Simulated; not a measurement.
# ZrSe2 monolayer (2H): modes against uniaxial strain along the armchair direction, normal to a, with the width clamped

Aim: how do the optical modes of ZrSe2 monolayer (2H) shift and split under this strain?

Method: DFT LDA, scalar-relativistic, plane waves, PAW; PAW set soft_1.

**1. The structure**

The cell holds 3 atoms: 1 Zr and 2 Se. Its edges and angles: a = 3.750 Å, b = 3.750 Å, c = 30.460 Å, α = 90.0°, β = 90.0°, γ = 120.0°. Vacuum lies along c. The height across the vacuum is the one that the program set for its solve, not the one typed.

As a file:

```cif
data_structure
_symmetry_space_group_name_H-M 'P 1'
_symmetry_Int_Tables_number 1
_cell_length_a 3.7500
_cell_length_b 3.7500
_cell_length_c 30.4600
_cell_angle_alpha 90.000
_cell_angle_beta 90.000
_cell_angle_gamma 120.000
_cell_volume 370.96
loop_
_atom_site_label
_atom_site_type_symbol
_atom_site_fract_x
_atom_site_fract_y
_atom_site_fract_z
_atom_site_occupancy
Zr1 Zr 0.33333 0.66667 0.32830 1
Se2 Se 0.66667 0.33333 0.38296 1
Se3 Se 0.66667 0.33333 0.27364 1
```

**2. Bringing the structure to rest**

The cell and atoms are relaxed, since residual forces and stress would shift the frequencies. The program lengthens the typed cell of 20.0 Å along the normal to 30.5 Å, as its cut-off of the electrostatics needs, and moves no atom.

input.yaml reads:

```yaml
crystal:
  lattice:
    - [3.75, 0.0, 0.0]
    - [-1.875, 3.2476, 0.0]
    - [0.0, 0.0, 20.0]
  atoms:
    - { symbol: Zr, position: [0.333333, 0.666667, 0.5] }
    - { symbol: Se, position: [0.666667, 0.333333, 0.58325] }
    - { symbol: Se, position: [0.666667, 0.333333, 0.41675] }
  periodic: [true, true, false]
kpoints:
  mp_grid: { grid: [9, 9, 1] }
hamiltonian:
  xc: lda
  pseudopotentials: { kind: paw, paw: { folder: soft_1 }, xc_functional: pbe }
scf:
  occupations: { method: gaussian, width: 0.02 }
output:
  forces: true
  stress: true
  eigenvalues: true
  write_density: true
  write_potential: true
  elf: true
  volumetric_format: npy
relax:
  adjacent_minimum: "off"
  f_tol: 0.005
  max_steps: 80
  cell: { stress_2d_tol: 0.02 }
```

Command:

```sh
$ dft run input.yaml --threads 4 --pin off --max-ram 16384MiB --backend cpu --events-out ev --progress --plain --runs-dir out
```

Numbers of over 12 decimals in the logs are rounded to 6 here.

Output:

```text
Warning: crystal.periodic: the lattice vector that does not repeat stood 0.000° off the slab's normal, 20.000 Å along it as the deck builds it. The run solves the slab on a vector along the normal, 30.460 Å long, with every atom where it was (on the deck's vector they left 16.67 Å outside them, and the widest stretch free of ions among them is 1.67 Å). A fractional position that the run reports is one of the run's ce [...]
Warning: the atoms were moved onto the symmetric positions of the space group found under crystal.symmetry.tolerance 1.0e-5 (fractional; no operation is sought that the atoms, as they stand in a round, miss by more than twice it, and no atom is moved by as much as it), and the run uses the moved positions. Before a round's move an operation carried an atom to 5.00e-6 Å from where it should land, the largest such dist [...]
crystal.periodic: the lattice vector that does not repeat stood 0.000° off the slab's normal, 20.000 Å along it as the deck builds it. The run solves the slab on a vector along the normal, 30.460 Å long, with every atom where it was (on the deck's vector they left 16.67 Å outside them, and the widest stretch free of ions among them is 1.67 Å). A fractional position that the run reports is one of the run's cell, which [...]
Engine: dft, aarch64-unknown-linux-gnu
Pseudopotentials: kind: paw
Pseudopotential: Zr, paw, valence charge 12, recommended cutoff 420 eV (normal), soft_1/Zr.paw
Pseudopotential: Se, paw, valence charge 16, recommended cutoff 420 eV (normal), soft_1/Se.paw
Functional definition: SPW92
  exchange = slater_x
  correlation = pw_c
Crystal: 3 atoms, lattice volume = 370.957 Å³
Basis set: ecut = 420 eV, 7325 PW (Γ)
Bands: 27, of which v1, the nominal top of the filled ones, is band 22 counted from 1 (21 counted from 0)
Symmetry: 12 space group operations
Space group: P-6m2 (ITA 187), of the structure as read, at distance tolerance 7.2e-5 Å
k-points: 12 of 81 (time reversal used)
Non-local potential: Zr, projectors of the file, l = 0: 3, l = 1: 2, l = 2: 2, l = 3: 1
Non-local potential: Se, projectors of the file, l = 0: 2, l = 1: 2, l = 2: 3, l = 3: 1
PAW form: soft (Blöchl's): semilocal exchange-correlation on the pseudo side does not see the compensation charge
PAW frozen core: Zr, regenerated for the run's functional, and the local potential with it (the file was generated under x = pbe(κ = 0.804, μ = 0.219515), c = pbe(β = 0.066725))
PAW frozen core: Se, regenerated for the run's functional, and the local potential with it (the file was generated under x = pbe(κ = 0.804, μ = 0.219515), c = pbe(β = 0.066725))
PAW one-centre angular grid: Zr, 590 points (default); XC on 64 Gauss nodes
PAW one-centre angular grid: Se, 590 points (default); XC on 64 Gauss nodes
Initial density: superposition of atomic densities (neutral atoms: chi_scale 0, normalization atom)
Initial wavefunctions: pseudopotential atomic-orbital guess
Functional: x = slater, c = lda
SCF iter   1: F=—  HF=-14847.967625 eV  |F-HF|=—  |Δ(HF+E_count)|=         —  Δρ=1.82e-2  dr2=2.02e0  ethr=3.10e-3  ⟨swp⟩=14.0  Hψ=2158  notcnv=0
preconditioner: auto → Resta (q_TF=auto, 1.912 Å⁻¹)  ε∞=1.9  [insulator: Δε(μ)=1.268 eV  Ē_g=8.128 eV  σ=0.020 eV  W_gap=1.00  n_scr=18 (ndim 8)  ℏωp=7.7 eV  f_vac=0.763  D(μ)=0.00/eV (n_scr^D=0)  ε∞_Penn≈1.9  vacuum switching on, ρ_ref=4.8e-3 e/Å³]
SCF iter   2: F=—  HF=-14847.474633 eV  |F-HF|=—  |Δ(HF+E_count)|=   4.93e-1  Δρ=8.87e-3  dr2=6.71e-1  ethr=3.10e-3  ⟨swp⟩=4.2  Hψ=718  notcnv=0  defer=12
SCF iter   3: F=—  HF=-14847.387453 eV  |F-HF|=—  |Δ(HF+E_count)|=   8.72e-2  Δρ=5.35e-3  dr2=2.09e-1  ethr=1.52e-3  ⟨swp⟩=3.2  Hψ=543  notcnv=0  defer=12
SCF iter   4: F=—  HF=-14847.353795 eV  |F-HF|=—  |Δ(HF+E_count)|=   3.37e-2  Δρ=2.28e-3  dr2=2.57e-2  ethr=4.75e-4  ⟨swp⟩=2.8  Hψ=513  notcnv=0  defer=12
SCF iter   5: F=—  HF=-14847.348348 eV  |F-HF|=—  |Δ(HF+E_count)|=   5.45e-3  Δρ=4.99e-4  dr2=1.16e-3  ethr=5.85e-5  ⟨swp⟩=3.1  Hψ=530  notcnv=0  defer=12
SCF iter   6: F=—  HF=-14847.348386 eV  |F-HF|=—  |Δ(HF+E_count)|=   3.74e-5  Δρ=1.01e-4  dr2=2.42e-5  ethr=2.64e-6  ⟨swp⟩=3.1  Hψ=589  notcnv=0  defer=12
SCF iter   7: F=—  HF=-14847.348469 eV  |F-HF|=—  |Δ(HF+E_count)|=   8.33e-5  Δρ=4.31e-5  dr2=1.12e-5  ethr=5.50e-8  ⟨swp⟩=3.3  Hψ=692  notcnv=0  defer=12
SCF iter   8: F=—  HF=-14847.348466 eV  |F-HF|=—  |Δ(HF+E_count)|=   2.58e-6  Δρ=1.29e-5  dr2=6.68e-7  ethr=2.53e-8  ⟨swp⟩=2.7  Hψ=483  notcnv=0  defer=12
SCF iter   9: F=-14847.348466 eV  HF=-14847.348466 eV  |F-HF|=1.53e-8  |Δ(HF+E_count)|=   2.26e-7  Δρ=1.46e-6  dr2=6.91e-9  ethr=2.27e-10  ⟨swp⟩=24.4  Hψ=3618  notcnv=0
SCF 1 converged in 9 iterations: F = -14847.348466 eV  dr2 = 6.91e-9
  greatest PAW one-centre occupation: 1.000 electrons in one spin orbital (limit 2), on the Se atom at site 1 (counted from 0), in its partial waves of l = 2
relax step   1: F+E_penalty+E_count = -14847.34846622 eV  Δ(F+E_penalty+E_count) = +0.000e0 eV  max|allowed force component| = 3.721e-1 eV/Å  Δτ_max = 0.0000 Å  P = -4.010 N/m  Ω = 370.957 Å³  fix = [c, alpha, beta]  reactions: c -0.000 N/m  (9 SCF iters, dr2 threshold 1.00e-7 eV, accepted)
Crystal: 3 atoms, lattice volume = 343.047 Å³
Basis set: ecut = 420 eV, 6593 PW (Γ)
Initial density: handed on by an earlier stage of this run
Initial wavefunctions: those handed on with the density
iter 1 solved again at ethr=4.61e-4 eV; its pass at ethr=3.10e-3 eV (dr2=2.03e-1 eV) is discarded
SCF iter   1: F=—  HF=-14847.471802 eV  |F-HF|=—  |Δ(HF+E_count)|=         —  Δρ=3.28e-3  dr2=2.05e-1  ethr=4.61e-4  ⟨swp⟩=2.0  Hψ=2369  notcnv=0
preconditioner: auto → Resta (q_TF=auto, 1.937 Å⁻¹)  ε∞=2.0  [insulator: Δε(μ)=0.496 eV  Ē_g=7.930 eV  σ=0.020 eV  W_gap=1.00  n_scr=18 (ndim 8)  ℏωp=8.0 eV  f_vac=0.769  D(μ)=0.00/eV (n_scr^D=0)  ε∞_Penn≈2.0  vacuum switching on, ρ_ref=4.6e-3 e/Å³]
SCF iter   2: F=—  HF=-14847.455329 eV  |F-HF|=—  |Δ(HF+E_count)|=   1.65e-2  Δρ=3.00e-3  dr2=1.10e-1  ethr=4.61e-4  ⟨swp⟩=3.6  Hψ=569  notcnv=0
SCF iter   3: F=—  HF=-14847.436719 eV  |F-HF|=—  |Δ(HF+E_count)|=   1.86e-2  Δρ=6.11e-4  dr2=1.64e-3  ethr=2.51e-4  ⟨swp⟩=3.0  Hψ=540  notcnv=0  defer=4
SCF iter   4: F=—  HF=-14847.436324 eV  |F-HF|=—  |Δ(HF+E_count)|=   3.96e-4  Δρ=1.62e-4  dr2=8.99e-5  ethr=3.73e-6  ⟨swp⟩=3.7  Hψ=669  notcnv=0  defer=4
SCF iter   5: F=—  HF=-14847.436405 eV  |F-HF|=—  |Δ(HF+E_count)|=   8.11e-5  Δρ=6.93e-5  dr2=2.62e-5  ethr=2.04e-7  ⟨swp⟩=3.0  Hψ=651  notcnv=0  defer=4
[...]
SCF iter   2: F=—  HF=-14847.424950 eV  |F-HF|=—  |Δ(HF+E_count)|=   4.17e-3  Δρ=1.33e-3  dr2=1.97e-2  ethr=6.71e-5  ⟨swp⟩=3.6  Hψ=584  notcnv=0
SCF iter   3: F=—  HF=-14847.422246 eV  |F-HF|=—  |Δ(HF+E_count)|=   2.70e-3  Δρ=7.72e-4  dr2=3.06e-3  ethr=4.49e-5  ⟨swp⟩=3.3  Hψ=580  notcnv=0
SCF iter   4: F=—  HF=-14847.421620 eV  |F-HF|=—  |Δ(HF+E_count)|=   6.25e-4  Δρ=2.27e-4  dr2=2.26e-4  ethr=6.96e-6  ⟨swp⟩=2.7  Hψ=553  notcnv=0
SCF iter   5: F=—  HF=-14847.421681 eV  |F-HF|=—  |Δ(HF+E_count)|=   6.09e-5  Δρ=6.14e-5  dr2=1.26e-5  ethr=5.13e-7  ⟨swp⟩=3.1  Hψ=633  notcnv=0
SCF iter   6: F=—  HF=-14847.421685 eV  |F-HF|=—  |Δ(HF+E_count)|=   3.18e-6  Δρ=1.63e-5  dr2=7.19e-7  ethr=2.87e-8  ⟨swp⟩=3.2  Hψ=552  notcnv=0
SCF iter   7: F=-14847.421685 eV  HF=-14847.421685 eV  |F-HF|=9.92e-8  |Δ(HF+E_count)|=   1.41e-7  Δρ=2.54e-6  dr2=4.86e-8  ethr=6.82e-10  ⟨swp⟩=18.8  Hψ=3498  notcnv=0
SCF 3 converged in 7 iterations: F = -14847.421685 eV  dr2 = 4.86e-8
  Residual-converged pass: ⟨swp⟩=1.1  Hψ=373  notcnv=0  max |occ|·‖R‖ = 7.1e-9 eV (tolerance 1.0e-8 eV)  dr2=4.86e-8  dr2_onsite=1.29e-9  max |Δocc| = 3.2e-118
  greatest PAW one-centre occupation: 1.000 electrons in one spin orbital (limit 2), on the Se atom at site 2 (counted from 0), in its partial waves of l = 2
relax step   3: F+E_penalty+E_count = -14847.42168477 eV  Δ(F+E_penalty+E_count) = +1.471e-2 eV  max|allowed force component| = 5.764e-1 eV/Å  Δτ_max = 0.0982 Å  P = +0.716 N/m  Ω = 334.818 Å³  energy of the carried Pulay correction = +7.118e-4 eV  fix = [c, alpha, beta]  (7 SCF iters, dr2 threshold 3.00e-7 eV, rejected (line search))
[...]
relax step   4: F+E_penalty+E_count = -14847.46166926 eV  Δ(F+E_penalty+E_count) = -2.527e-2 eV  max|allowed force component| = 3.631e-2 eV/Å  Δτ_max = 0.0415 Å  P = -0.204 N/m  Ω = 345.339 Å³  energy of the carried Pulay correction = +4.971e-4 eV  fix = [c, alpha, beta]  reactions: c -0.000 N/m  (10 SCF iters, accepted)
[...]
relax step   5: F+E_penalty+E_count = -14847.46193724 eV  Δ(F+E_penalty+E_count) = -2.680e-4 eV  max|allowed force component| = 2.871e-3 eV/Å  Δτ_max = 0.0009 Å  P = +0.006 N/m  Ω = 344.300 Å³  energy of the carried Pulay correction = +5.180e-4 eV  fix = [c, alpha, beta]  reactions: c +0.000 N/m  (5 SCF iters, dr2 threshold 8.24e-8 eV, accepted)
Initial wavefunctions: pseudopotential atomic-orbital guess (no wavefunctions were taken with the density)
iter 1 solved again at ethr=7.52e-7 eV; its pass at ethr=3.10e-3 eV (dr2=3.31e-4 eV) is discarded
SCF iter   1: F=—  HF=-14847.461342 eV  |F-HF|=—  |Δ(HF+E_count)|=         —  Δρ=2.83e-5  dr2=4.94e-7  ethr=7.52e-7  ⟨swp⟩=6.6  Hψ=3398  notcnv=0
eigensolver tolerance schedule: the retry pair's looser diagonalisation over-reported the residual by 668.75 of it (diagonalisation noise at 0.19 of the residual, at the tolerance the schedule requests for it); recorded, not acted on — ethr = c·dr2/N_el stays at c = 1.0e-1
preconditioner: auto → Resta (q_TF=auto, 1.936 Å⁻¹)  ε∞=2.0  [insulator: Δε(μ)=0.697 eV  Ē_g=7.894 eV  σ=0.020 eV  W_gap=1.00  n_scr=18 (ndim 8)  ℏωp=8.0 eV  f_vac=0.767  D(μ)=0.00/eV (n_scr^D=0)  ε∞_Penn≈2.0  vacuum switching on, ρ_ref=4.5e-3 e/Å³]
SCF iter   2: F=—  HF=-14847.461412 eV  |F-HF|=—  |Δ(HF+E_count)|=   6.98e-5  Δρ=1.51e-5  dr2=1.84e-7  ethr=1.12e-9  ⟨swp⟩=4.5  Hψ=856  notcnv=0
SCF iter   3: F=—  HF=-14847.461412 eV  |F-HF|=—  |Δ(HF+E_count)|=   6.77e-8  Δρ=4.65e-6  dr2=1.33e-7  ethr=4.19e-10  ⟨swp⟩=2.9  Hψ=488  notcnv=0
SCF iter   4: F=—  HF=-14847.461412 eV  |F-HF|=—  |Δ(HF+E_count)|=   1.61e-8  Δρ=1.96e-6  dr2=2.58e-8  ethr=3.02e-10  ⟨swp⟩=3.0  Hψ=556  notcnv=0
SCF iter   5: F=—  HF=-14847.461412 eV  |F-HF|=—  |Δ(HF+E_count)|=   3.11e-9  Δρ=4.43e-7  dr2=8.89e-10  ethr=5.86e-11  ⟨swp⟩=2.5  Hψ=457  notcnv=0
SCF iter   6: F=—  HF=-14847.461412 eV  |F-HF|=—  |Δ(HF+E_count)|=  1.40e-10  Δρ=6.05e-8  dr2=5.76e-11  ethr=2.02e-12  ⟨swp⟩=3.4  Hψ=707  notcnv=0
SCF iter   7: F=—  HF=-14847.461412 eV  |F-HF|=—  |Δ(HF+E_count)|=  1.82e-12  Δρ=2.27e-8  dr2=4.56e-12  ethr=1.00e-12  ⟨swp⟩=1.9  Hψ=391  notcnv=0
SCF iter   8: F=-14847.461412 eV  HF=-14847.461412 eV  |F-HF|=6.00e-11  |Δ(HF+E_count)|=  8.37e-11  Δρ=4.49e-9  dr2=1.76e-13  ethr=1.00e-12  ⟨swp⟩=11.2  Hψ=2077  notcnv=0
SCF 6 converged in 8 iterations: F = -14847.461412 eV  dr2 = 1.76e-13
relax step   6: F+E_penalty+E_count = -14847.46141193 eV  Δ(F+E_penalty+E_count) = +5.253e-4 eV  max|allowed force component| = 2.796e-3 eV/Å  Δτ_max = 0.0000 Å  P = +0.006 N/m  Ω = 344.300 Å³  fix = [c, alpha, beta]  reactions: c +0.000 N/m  stress off target by 5.70e-3 N/m on what of the cell is left free  SCF on the basis re-selected at this cell (its energy is not comparable with the rows above)  (8 SCF iters)
basis re-selected at this cell: Δ(F+E_penalty+E_count) = +5.253e-4 eV, ΔP = +0.000 N/m vs the last step (what re-selecting the basis moved, of the pressure what is left beyond the Pulay correction that the steps carried, after the strain that the cell walked since its last selection, with what the two solves' SCF thresholds leave and, on support functions, any second-order correction that the steps lacked; it is no measure of the basis error at this ecutwfc). The dense FFT grid was sized anew with the basis: this SCF ran on 25×25×216 points, the steps before it on 27×27×216, so part of this shift can come from that change (see relax.cell in the input reference). [rest of the remark cut]
SCF converged after 8 iterations
Free energy (F): -14847.461412 eV
Harris-Foulkes:  -14847.461412 eV  (|F-HF|=6.00e-11)
Internal energy: -14847.461412 eV  (E = F + TS)
E sigma→0 (E₀):  -14847.461412 eV
Fermi energy:    -6.125244 eV
--- Per-component energies (eV) ---
  E_band       = -1538.529830
  E_kinetic    = 540.966032
  E_local      = -97098.979477  (includes V_loc(G=0)·N_el)
  E_nonlocal   = -623.145946
  E_hartree    = 48246.756930
  E_xc         = -324.156289
  E_vxc        = -364.959078  (∫ρ·V_xc dr)
  E_paw        = -6950.342518  (= ΣΔE_a)
  E_vpaw       = -485.924342  (= ΣTr[D̂ρ^β])
  E_aug_tail   = -0.000785  (compensation charges beyond the density's cutoff)
  E_ewald      = 41356.635522
  E_core_change = 4.805120  (= ΣΔE_core)
  E_smearing   = -0.000000  (= −TS)
  E_closure    = 0.000000  (closes the sum)
  Σ components = -14847.461412   (vs F -14847.461412, Δ=0.00e0)
--- Forces (eV/Å), atoms counted from 1 ---
  atom   1  Zr     0.00000000    -0.00000000     0.00000000
  atom   2  Se     0.00000000    -0.00000000    -0.00279574
  atom   3  Se     0.00000000     0.00000000     0.00279574
  max |Σ_I F_I| component: 7.86e-17 eV/Å
--- 2D stress c σ (N/m, compression-positive) ---
        0.005704       0.000000       0.000000
        0.000000       0.005704       0.000000
        0.000000       0.000000       0.000000
  P = ½ c Tr σ = 0.0057 N/m
--- Band table (eV; the first three rows and the last of 12) ---
  k-point 0: bands = [... 18 lower, -7.6762, -6.9924, -6.6989, -6.6989, -4.5593, -2.7212, -2.7212, -2.6091, ... 1 higher]
  k-point 1: bands = [... 18 lower, -7.5607, -7.4792, -6.9316, -6.5477, -4.7454, -2.8855, -2.8766, -2.7219, ... 1 higher]
  k-point 2: bands = [... 18 lower, -8.2493, -7.4083, -7.2742, -6.6866, -5.3163, -2.9275, -2.8972, -2.7151, ... 1 higher]
  k-point 11: bands = [... 18 lower, -9.1003, -8.7949, -8.0692, -7.1707, -4.9848, -3.5510, -1.8284, -1.6915, ... 1 higher]
--- Relaxed structure (5 steps of the walk, 4 accepted, 1 SCFs on fresh bases) ---
  F+E_penalty+E_count = -14847.46141193 eV   max|allowed force component| = 2.796e-3 eV/Å   (the final SCF, on the basis selected at the relaxed cell)
  cell:  # Å, volume = 344.3002 Å³
    - [3.612754, 0.0, 0.0]
    - [-1.806377, 3.128736, 0.0]
    - [0.0, 0.0, 30.46]
  atoms:
    - { symbol: Zr, position: [0.333333, 0.666667, 0.328299] }
    - { symbol: Se, position: [0.666667, 0.333333, 0.383221] }
    - { symbol: Se, position: [0.666667, 0.333333, 0.273378] }
```

Elapsed: 24 s, on 4 threads of Arm Neoverse V1, shared host; peak memory 0.7 GiB; 89 s of CPU time.

Relaxation path:

```
step  energy less that of the first step (eV)  largest force component (eV/Å)  volume (Å³)
   1                                   0.0000                          0.3721       370.96
   2                                  -0.0879                          0.6069       343.05
   3                                  -0.0732                          0.5764       334.82
   4                                  -0.1132                          0.0363       345.34
   5                                  -0.1135                          0.0029       344.30
  6*                                  -0.1129                          0.0028       344.30
```

Relaxation steps marked * repeat the geometry before them on a plane-wave basis chosen anew for their cell, so energy and pressure can jump there. Relaxation step 3 was tried and not accepted.

Forces are held to the 12 operations that the run works with; a distortion that breaks them can't arise in this run.

```
cell as run  before  after  change
      a (Å)   3.750  3.613  -3.7 %
      b (Å)   3.750  3.613  -3.7 %
```

Final coordinates:

```xyz
3
Lattice="3.6128 0.0000 0.0000 -1.8064 3.1287 0.0000 0.0000 0.0000 30.4600" Properties=species:S:1:pos:R:3
Zr    0.0000    2.0858   10.0000
Se    1.8064    1.0429   11.6729
Se    1.8064    1.0429    8.3271
```

Numbers from this step:

* gap on the k-mesh: 0.6967 eV
* area per atom: 3.768 Å²

Valence density in the ac plane at fractional y = 0.333, with atoms of Se within 0.2 Å of it. It is the smooth field of the valence electrons, not physical close to the nuclei.

Values in e/Å³, 24 rows by 14 columns, each cell a mean:
```
 0  0  0  0  0  0  0  0  0  0  0  0  0  0
 0  0  0  0  0  0  0  0  0  0  0  0  0  0
 0  0  0  0  0  0  0  0  0  0  0  0  0  0
 0  0  0  0  0  0  0  0  0  0  0  0  0  0
 0  0  0  0  0  0  0  0  0  0  0  0  0  0
 0  0  0  0  0  0  0  0  0  0  0  0  0  0
 0  0  0  0  0  0  0  0  0  0  0  0  0  0
 0  0  0  0  0  0  0  0  0  0  0  0  0  0
 0  0  0  0  0  0  0  0  0  0  0  0  0  0
 0  0  0  0  0  0  0  0  0  0  0  0  0  0
 0  0  0  0  0  0  0  0  0  0  0  0  0  0
 0  0  0  0  0  0  0  0  0  0  0  0  0  0
 0  0  0  0  0  0  0  0  0  0  0  0  0  0
 0  0  0  0  0  0  0  0  0  0  0  0  0  0
 0  0  0  0  0  0  1  2 10 21 15  4  1  0
 0  0  0  0  0  0  0  1  1  2  2  1  0  0
 0  0  0  0  0  0  0  0  1  1  1  1  0  0
 0  0  0  0  0  0  1  2 10 22 16  4  1  0
 0  0  0  0  0  0  0  0  0  0  0  0  0  0
 0  0  0  0  0  0  0  0  0  0  0  0  0  0
 0  0  0  0  0  0  0  0  0  0  0  0  0  0
 0  0  0  0  0  0  0  0  0  0  0  0  0  0
 0  0  0  0  0  0  0  0  0  0  0  0  0  0
 0  0  0  0  0  0  0  0  0  0  0  0  0  0
```
Columns run along a (3.6 Å), rows up along c (30.5 Å). Atoms in or near the plane, at fractional coordinates: Se at (0.67, 0.38), Se at (0.67, 0.27).

Electrostatic potential energy in the ac plane at fractional y = 0.333, with atoms of Se within 0.2 Å of it. With pseudopotentials it is smooth inside the atoms' cores, unlike the true potential.

Values in eV, 24 rows by 14 columns, each cell a mean:
```
  0   0   0   0   0   0   0   0   0   0   0   0   0   0
  0   0   0   0   0   0   0   0   0   0   0   0   0   0
  0   0   0   0   0   0   0   0   0   0   0   0   0   0
  0   0   0   0   0   0   0   0   0   0   0   0   0   0
  0   0   0   0   0   0   0   0   0   0   0   0   0   0
  0   0   0   0   0   0   0   0   0   0   0   0   0   0
  0   0   0   0   0   0   0   0   0   0   0   0   0   0
  0   0   0   0   0   0   0   0   0   0   0   0   0   0
  0   0   0   0   0   0   0   0   0   0   0   0   0   0
  0   0   0   0   0   0   0   0   0   0   0   0   0   0
  0   0   0   0   0   0   0   0   0   0   0   0   0   0
  0   0   0   0   0   0   0   0   0   0   0   0   0   0
  0   0   0   0   0   0   0   0   0   0   0   0   0   0
 -1   0   0   0   0  -1  -1  -2  -3  -3  -3  -2  -2  -1
 -4  -2  -2  -2  -3  -8 -15 -17 -10  -7  -8 -16 -17 -11
 -9 -10 -11 -11  -9  -8 -10 -11 -12 -11 -12 -12 -10  -8
 -9 -11 -12 -12 -10  -9  -9 -10 -11 -11 -11 -11  -9  -8
 -5  -3  -2  -2  -4  -8 -16 -18 -10  -7  -8 -16 -18 -12
 -1   0   0   0  -1  -1  -2  -3  -4  -5  -5  -3  -2  -1
  0   0   0   0   0   0   0   0   0   0   0   0   0   0
  0   0   0   0   0   0   0   0   0   0   0   0   0   0
  0   0   0   0   0   0   0   0   0   0   0   0   0   0
  0   0   0   0   0   0   0   0   0   0   0   0   0   0
  0   0   0   0   0   0   0   0   0   0   0   0   0   0
```
Columns run along a (3.6 Å; values clipped at the 3rd and 97th percentile), rows up along c (30.5 Å). Atoms in or near the plane, at fractional coordinates: Se at (0.67, 0.38), Se at (0.67, 0.27).

(Continued in part 2 of 3.)

[Logs are printed without paths, hosts, clocks, repeated set-up lines and the standing remarks that a program may print on its own settings, such as how far it seeks lower states.]

[Hosts, paths, dates, database ids (printed as entryN), source tags and the programs' standing remarks are cut or masked in the printed files.]
